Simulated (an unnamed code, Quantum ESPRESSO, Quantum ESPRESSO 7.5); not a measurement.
## Ballistic transmission: CO in line between two C chains

Wanted: the transmission near the Fermi level and the conductance of this junction: CO in line between two C chains.

Calculated with Quantum ESPRESSO 7.5; plane-wave DFT, PBE, GBRV ultrasoft pseudopotentials (cross-check by the unnamed code with PAW datasets).

### Step 1. The starting structure

The cell holds 14 atoms: 13 C and 1 O. Its edges and angles: a = 7.500 Å, b = 7.500 Å, c = 17.690 Å, α = 90.0°, β = 90.0°, γ = 90.0°. Regions: left lead, 6 atoms (6 C); channel, 2 atoms (1 C and 1 O); right lead, 6 atoms (6 C). Vacuum lies along a and b. The structure is stacked along c, and the current runs across the ab planes.

### Step 2. Ground state

One periodic cell holds a stretch of lead, the junction and more lead; the atoms stay as built.

File scf.in:

```
&control
  prefix = 'scf'
  outdir = './out'
  pseudo_dir = './pseudo'
  calculation = 'scf'
  tprnfor = .true.
/
&system
  ibrav = 0
  nat = 14
  ntyp = 2
  ecutwfc = 34
  ecutrho = 170
  occupations = 'smearing'
  smearing = 'mv'
  degauss = 0.01
/
&electrons
  conv_thr = 1e-07
  mixing_beta = 0.25
  electron_maxstep = 120
  mixing_mode = 'local-TF'
/
ATOMIC_SPECIES
  C   12.0110  c_pbe_v1.2.uspp.F.UPF
  O   15.9990  o_pbe_v1.2.uspp.F.UPF
CELL_PARAMETERS angstrom
  7.50000000000000 0.00000000000000 0.00000000000000
  0.00000000000000 7.50000000000000 0.00000000000000
  0.00000000000000 0.00000000000000 17.68990000000000
ATOMIC_POSITIONS crystal
  C   0.500000000000 0.500000000000 0.000000000000
  C   0.500000000000 0.500000000000 0.072357673022
  C   0.500000000000 0.500000000000 0.144715346045
  C   0.500000000000 0.500000000000 0.217073019067
  C   0.500000000000 0.500000000000 0.289430692090
  C   0.500000000000 0.500000000000 0.361788365112
  C   0.500000000000 0.500000000000 0.434146038135
  O   0.500000000000 0.500000000000 0.499720179311
  C   0.500000000000 0.500000000000 0.565853961865
  C   0.500000000000 0.500000000000 0.638211634888
  C   0.500000000000 0.500000000000 0.710569307910
  C   0.500000000000 0.500000000000 0.782926980933
  C   0.500000000000 0.500000000000 0.855284653955
  C   0.500000000000 0.500000000000 0.927642326978
K_POINTS automatic
  1 1 3 0 0 0
```

Command:

```bash
$ OMP_NUM_THREADS=1 mpirun -n 2 pw.x -nk 1 -in scf.in > scf.out
```

The program printed:

```text
Program PWSCF v.7.5 starts
[citation notice left out]

     Parallel version (MPI & OpenMP), running on       2 processor cores
     Number of MPI processes:                 2
     Threads/MPI process:                     1

     MPI processes distributed on     1 nodes
[...]
Current dimensions of program PWSCF are:
     Max number of different atomic species (ntypx) = 10
     Max number of k-points (npk) =  40000
     Max angular momentum in pseudopotentials (lmaxx) =  4
     Message from routine setup:
     using ibrav=0 with symmetry is DISCOURAGED, use correct ibrav instead

     R & G space division:  proc/nbgrp/npool/nimage =       2
     Subspace diagonalization in iterative solution of the eigenvalue problem:
     a serial algorithm will be used

     Parallelization info
     --------------------
     sticks:   dense  smooth     PW     G-vecs:    dense   smooth      PW
     Min        1354    1088    276               125698    89970   11612
     Max        1355    1089    277               125709    89979   11619
     Sum        2709    2177    553               251407   179949   23231

     Using Slab Decomposition

     bravais-lattice index     =            0
     lattice parameter (alat)  =      14.1729  a.u.
     unit-cell volume          =    6714.9766 (a.u.)^3
     number of atoms/cell      =           14
     number of atomic types    =            2
     number of electrons       =        58.00
     number of Kohn-Sham states=           35
     kinetic-energy cutoff     =      34.0000  Ry
     charge density cutoff     =     170.0000  Ry
     scf convergence threshold =      1.0E-07
     mixing beta               =       0.2500
     number of iterations used =            8  local-TF  mixing
     Exchange-correlation= SLA  PW   PBE  PBE
                           (   1   4   3   4   0   0   0)

     celldm(1)=  14.172946  celldm(2)=   0.000000  celldm(3)=   0.000000
     celldm(4)=   0.000000  celldm(5)=   0.000000  celldm(6)=   0.000000

     crystal axes: (cart. coord. in units of alat)
               a(1) = (   1.000000   0.000000   0.000000 )
               a(2) = (   0.000000   1.000000   0.000000 )
               a(3) = (   0.000000   0.000000   2.358653 )

     reciprocal axes: (cart. coord. in units 2 pi/alat)
               b(1) = (  1.000000  0.000000  0.000000 )
               b(2) = (  0.000000  1.000000  0.000000 )
               b(3) = (  0.000000  0.000000  0.423971 )

     PseudoPot. # 1 for C  read from file:
     ./pseudo/c_pbe_v1.2.uspp.F.UPF
     Pseudo is Ultrasoft + core correction, Zval =  4.0
     Generated by new atomic code, or converted to UPF format
     Using radial grid of  721 points,  4 beta functions with:
                l(1) =   0
                l(2) =   0
                l(3) =   1
                l(4) =   1
     Q(r) pseudized with  8 coefficients,  rinner =    1.100   1.100   1.100

     PseudoPot. # 2 for O  read from file:
     ./pseudo/o_pbe_v1.2.uspp.F.UPF
     Pseudo is Ultrasoft + core correction, Zval =  6.0
     Generated by new atomic code, or converted to UPF format
     Using radial grid of  737 points,  5 beta functions with:
                l(1) =   0
                l(2) =   0
                l(3) =   1
                l(4) =   1
                l(5) =   2
     Q(r) pseudized with  8 coefficients,  rinner =    0.900   0.900   0.900
                                                       0.900   0.900

     atomic species   valence    mass     pseudopotential
     C                 4.00    12.01100     C ( 1.00)
     O                 6.00    15.99900     O ( 1.00)

      8 Sym. Ops. (no inversion) found

   Cartesian axes

     site n.     atom                  positions (alat units)
         1        C      tau(   1) = (   0.5000000   0.5000000   0.0000000  )
         2        C      tau(   2) = (   0.5000000   0.5000000   0.1706667  )
         3        C      tau(   3) = (   0.5000000   0.5000000   0.3413333  )
         4        C      tau(   4) = (   0.5000000   0.5000000   0.5120000  )
         5        C      tau(   5) = (   0.5000000   0.5000000   0.6826667  )
         6        C      tau(   6) = (   0.5000000   0.5000000   0.8533333  )
         7        C      tau(   7) = (   0.5000000   0.5000000   1.0240000  )
         8        O      tau(   8) = (   0.5000000   0.5000000   1.1786667  )
         9        C      tau(   9) = (   0.5000000   0.5000000   1.3346533  )
        10        C      tau(  10) = (   0.5000000   0.5000000   1.5053200  )
        11        C      tau(  11) = (   0.5000000   0.5000000   1.6759867  )
        12        C      tau(  12) = (   0.5000000   0.5000000   1.8466533  )
        13        C      tau(  13) = (   0.5000000   0.5000000   2.0173200  )
        14        C      tau(  14) = (   0.5000000   0.5000000   2.1879867  )

     number of k points=     2  Marzari-Vanderbilt smearing, width (Ry)=  0.0100
                       cart. coord. in units 2pi/alat
        k(    1) = (   0.0000000   0.0000000   0.0000000), wk =   0.6666667
        k(    2) = (   0.0000000   0.0000000   0.1413236), wk =   1.3333333

     Dense  grid:   251407 G-vectors     FFT dimensions: (  60,  60, 144)

     Smooth grid:   179949 G-vectors     FFT dimensions: (  54,  54, 125)

     Estimated max dynamical RAM per process >     388.49 MB

     Estimated total dynamical RAM >     776.97 MB

     Initial potential from superposition of free atoms

     starting charge      57.9995, renormalised to      58.0000

     negative rho (up, down):  1.901E-04 0.000E+00
     Starting wfcs are   56 randomized atomic wfcs

     total cpu time spent up to now is        2.7 secs

     per-process dynamical memory:   109.8 Mb

     Self-consistent Calculation

     iteration #  1     ecut=    34.00 Ry     beta= 0.25
     Davidson diagonalization with overlap
     ethr =  1.00E-02,  avg # of iterations =  2.0

     negative rho (up, down):  8.560E-07 0.000E+00

     total cpu time spent up to now is        8.5 secs

     total energy              =    -181.02449607 Ry
     estimated scf accuracy    <       2.45750115 Ry

     iteration #  2     ecut=    34.00 Ry     beta= 0.25
[...]
total energy              =    -180.17897670 Ry
     estimated scf accuracy    <       1.72039786 Ry

     iteration #  3     ecut=    34.00 Ry     beta= 0.25
[...]
total energy              =    -180.42597850 Ry
     estimated scf accuracy    <       0.13539704 Ry

     iteration #  4     ecut=    34.00 Ry     beta= 0.25
[...]
total energy              =    -180.37370711 Ry
     estimated scf accuracy    <       0.09742556 Ry

     iteration #  5     ecut=    34.00 Ry     beta= 0.25
[...]
total energy              =    -180.39398652 Ry
     estimated scf accuracy    <       0.05610799 Ry

     iteration #  6     ecut=    34.00 Ry     beta= 0.25
[...]
total energy              =    -180.38374395 Ry
     estimated scf accuracy    <       0.03717633 Ry

     iteration #  7     ecut=    34.00 Ry     beta= 0.25
[...]
negative rho (up, down):  9.727E-06 0.000E+00

[...]
total energy              =    -180.38881655 Ry
     estimated scf accuracy    <       0.00767441 Ry

     iteration #  8     ecut=    34.00 Ry     beta= 0.25
[...]
negative rho (up, down):  1.174E-02 0.000E+00

[...]
total energy              =    -180.38904744 Ry
     estimated scf accuracy    <       0.00478104 Ry

     iteration #  9     ecut=    34.00 Ry     beta= 0.25
[...]
negative rho (up, down):  1.307E-02 0.000E+00

[...]
total energy              =    -180.39034665 Ry
     estimated scf accuracy    <       0.00234110 Ry

     iteration # 10     ecut=    34.00 Ry     beta= 0.25
[...]
negative rho (up, down):  9.688E-03 0.000E+00

[...]
total energy              =    -180.39004068 Ry
     estimated scf accuracy    <       0.00186679 Ry

     iteration # 11     ecut=    34.00 Ry     beta= 0.25
[...]
negative rho (up, down):  1.090E-02 0.000E+00

[...]
total energy              =    -180.39010303 Ry
     estimated scf accuracy    <       0.00051076 Ry

     iteration # 12     ecut=    34.00 Ry     beta= 0.25
[...]
negative rho (up, down):  5.950E-03 0.000E+00

[...]
total energy              =    -180.39007222 Ry
     estimated scf accuracy    <       0.00009251 Ry

     iteration # 13     ecut=    34.00 Ry     beta= 0.25
[...]
negative rho (up, down):  3.267E-03 0.000E+00

[...]
total energy              =    -180.39004922 Ry
     estimated scf accuracy    <       0.00004145 Ry

     iteration # 14     ecut=    34.00 Ry     beta= 0.25
[...]
negative rho (up, down):  2.407E-03 0.000E+00

[...]
total energy              =    -180.39004045 Ry
     estimated scf accuracy    <       0.00003766 Ry

     iteration # 15     ecut=    34.00 Ry     beta= 0.25
[...]
negative rho (up, down):  1.417E-03 0.000E+00

[...]
total energy              =    -180.39003152 Ry
     estimated scf accuracy    <       0.00001565 Ry

     iteration # 16     ecut=    34.00 Ry     beta= 0.25
[...]
negative rho (up, down):  1.288E-03 0.000E+00

[...]
total energy              =    -180.39003418 Ry
     estimated scf accuracy    <       0.00000139 Ry

     iteration # 17     ecut=    34.00 Ry     beta= 0.25
[...]
negative rho (up, down):  9.739E-04 0.000E+00

[...]
total energy              =    -180.39003459 Ry
     estimated scf accuracy    <       0.00000053 Ry

     iteration # 18     ecut=    34.00 Ry     beta= 0.25
[...]
negative rho (up, down):  1.024E-03 0.000E+00

[...]
total energy              =    -180.39003461 Ry
     estimated scf accuracy    <       0.00000024 Ry

     iteration # 19     ecut=    34.00 Ry     beta= 0.25
[...]
negative rho (up, down):  1.214E-03 0.000E+00

[...]
End of self-consistent calculation

          k = 0.0000 0.0000 0.0000 ( 22519 PWs)   bands (ev):

   -31.8632 -22.9899 -19.5313 -19.3411 -19.0700 -18.4891 -17.9573 -17.0881
   -16.4033 -15.4668 -14.6665 -14.2291 -14.2291 -13.7674 -13.0699 -12.5335
    -8.5403  -8.5403  -8.4914  -8.4914  -7.5841  -7.5841  -7.3038  -7.3038
    -5.5726  -5.5726  -5.1771  -5.1771  -2.7060  -2.7060  -2.1926  -2.1926
    -0.3192   0.7530   0.7530

          k = 0.0000 0.0000 0.1413 ( 22474 PWs)   bands (ev):

   -31.8631 -22.9898 -19.5159 -19.3833 -19.0115 -18.5607 -17.8782 -17.1732
   -16.3177 -15.5382 -14.6146 -14.2291 -14.2291 -13.7990 -13.0547 -12.5373
    -8.6331  -8.6331  -8.2956  -8.2956  -7.9064  -7.9064  -6.8844  -6.8844
    -6.1423  -6.1423  -4.5145  -4.5145  -3.4864  -3.4864  -1.3595  -1.3595
    -0.3176  -0.0592  -0.0592

     the Fermi energy is    -3.4217 ev

!    total energy              =    -180.39003442 Ry
     estimated scf accuracy    <       0.00000009 Ry
     smearing contrib. (-TS)   =      -0.00233190 Ry
     internal energy E=F+TS    =    -180.38770253 Ry

     The total energy is F=E-TS. E is the sum of the following terms:
     one-electron contribution =    -412.55572925 Ry
     hartree contribution      =     212.91840821 Ry
     xc contribution           =     -53.55198225 Ry
     ewald contribution        =      72.80160077 Ry

     convergence has been achieved in  19 iterations

     negative rho (up, down):  1.214E-03 0.000E+00

     Forces acting on atoms (cartesian axes, Ry/au):

     atom    1 type  1   force =     0.00000000    0.00000000    0.00001912
     atom    2 type  1   force =     0.00000000    0.00000000    0.01079098
     atom    3 type  1   force =     0.00000000    0.00000000   -0.02407211
     atom    4 type  1   force =     0.00000000    0.00000000    0.04029540
     atom    5 type  1   force =     0.00000000    0.00000000   -0.06677614
     atom    6 type  1   force =     0.00000000    0.00000000    0.12246511
     atom    7 type  1   force =     0.00000000    0.00000000   -0.39281010
     atom    8 type  2   force =     0.00000000    0.00000000    0.04177144
     atom    9 type  1   force =     0.00000000    0.00000000    0.35199676
     atom   10 type  1   force =     0.00000000    0.00000000   -0.12361663
     atom   11 type  1   force =     0.00000000    0.00000000    0.06703578
     atom   12 type  1   force =     0.00000000    0.00000000   -0.04037637
     atom   13 type  1   force =     0.00000000    0.00000000    0.02410951
     atom   14 type  1   force =     0.00000000    0.00000000   -0.01083275

     Total force =     0.569058     Total SCF correction =     0.000289

[...]
=------------------------------------------------------------------------------=
   JOB DONE.
=------------------------------------------------------------------------------=
```

Wall time 98 s (2 MPI ranks of Arm Neoverse N1, shared host); peak memory 0.77 GiB.

This step gave:

- free energy: -2454.3315 eV
- Fermi energy: -3.422 eV

The program's own clock; routines nest. Time by routine:

```csv
routine,wall time (s),calls
PWSCF,97.57,1
electrons,93.47,1
c_bands,44.21,19
cegterg,43.24,38
h_psi,34.82,143
fftw,32.53,7852
vloc_psi,28.88,143
mix_rho,18.8,19
sum_band,17.93,19
ffts,11.88,1923
newd,10,20
calbec,4.34,189
add_vuspsi,2.95,143
h_psi:calbec,2.93,143
```

The run needed 19 iterations to bring the estimated error under 1e-07 Ry; the largest force on any atom, held or free, is 10.10 eV/Å.

(Part 1 of 4 ends here.)

[Logs are printed without paths, hosts, clocks, repeated set-up lines and the standing remarks that a program may print on its own settings, such as how far it seeks lower states.]

[Hosts, paths, dates, database ids (printed as entryN), source tags and the programs' standing remarks are cut or masked in the printed files.]

[Maps of the electrostatic potential energy from the unnamed code leave out the sawtooth potential of an applied field or a dipole correction, so their vacuum need not be flat; planar profiles and work functions include it.]
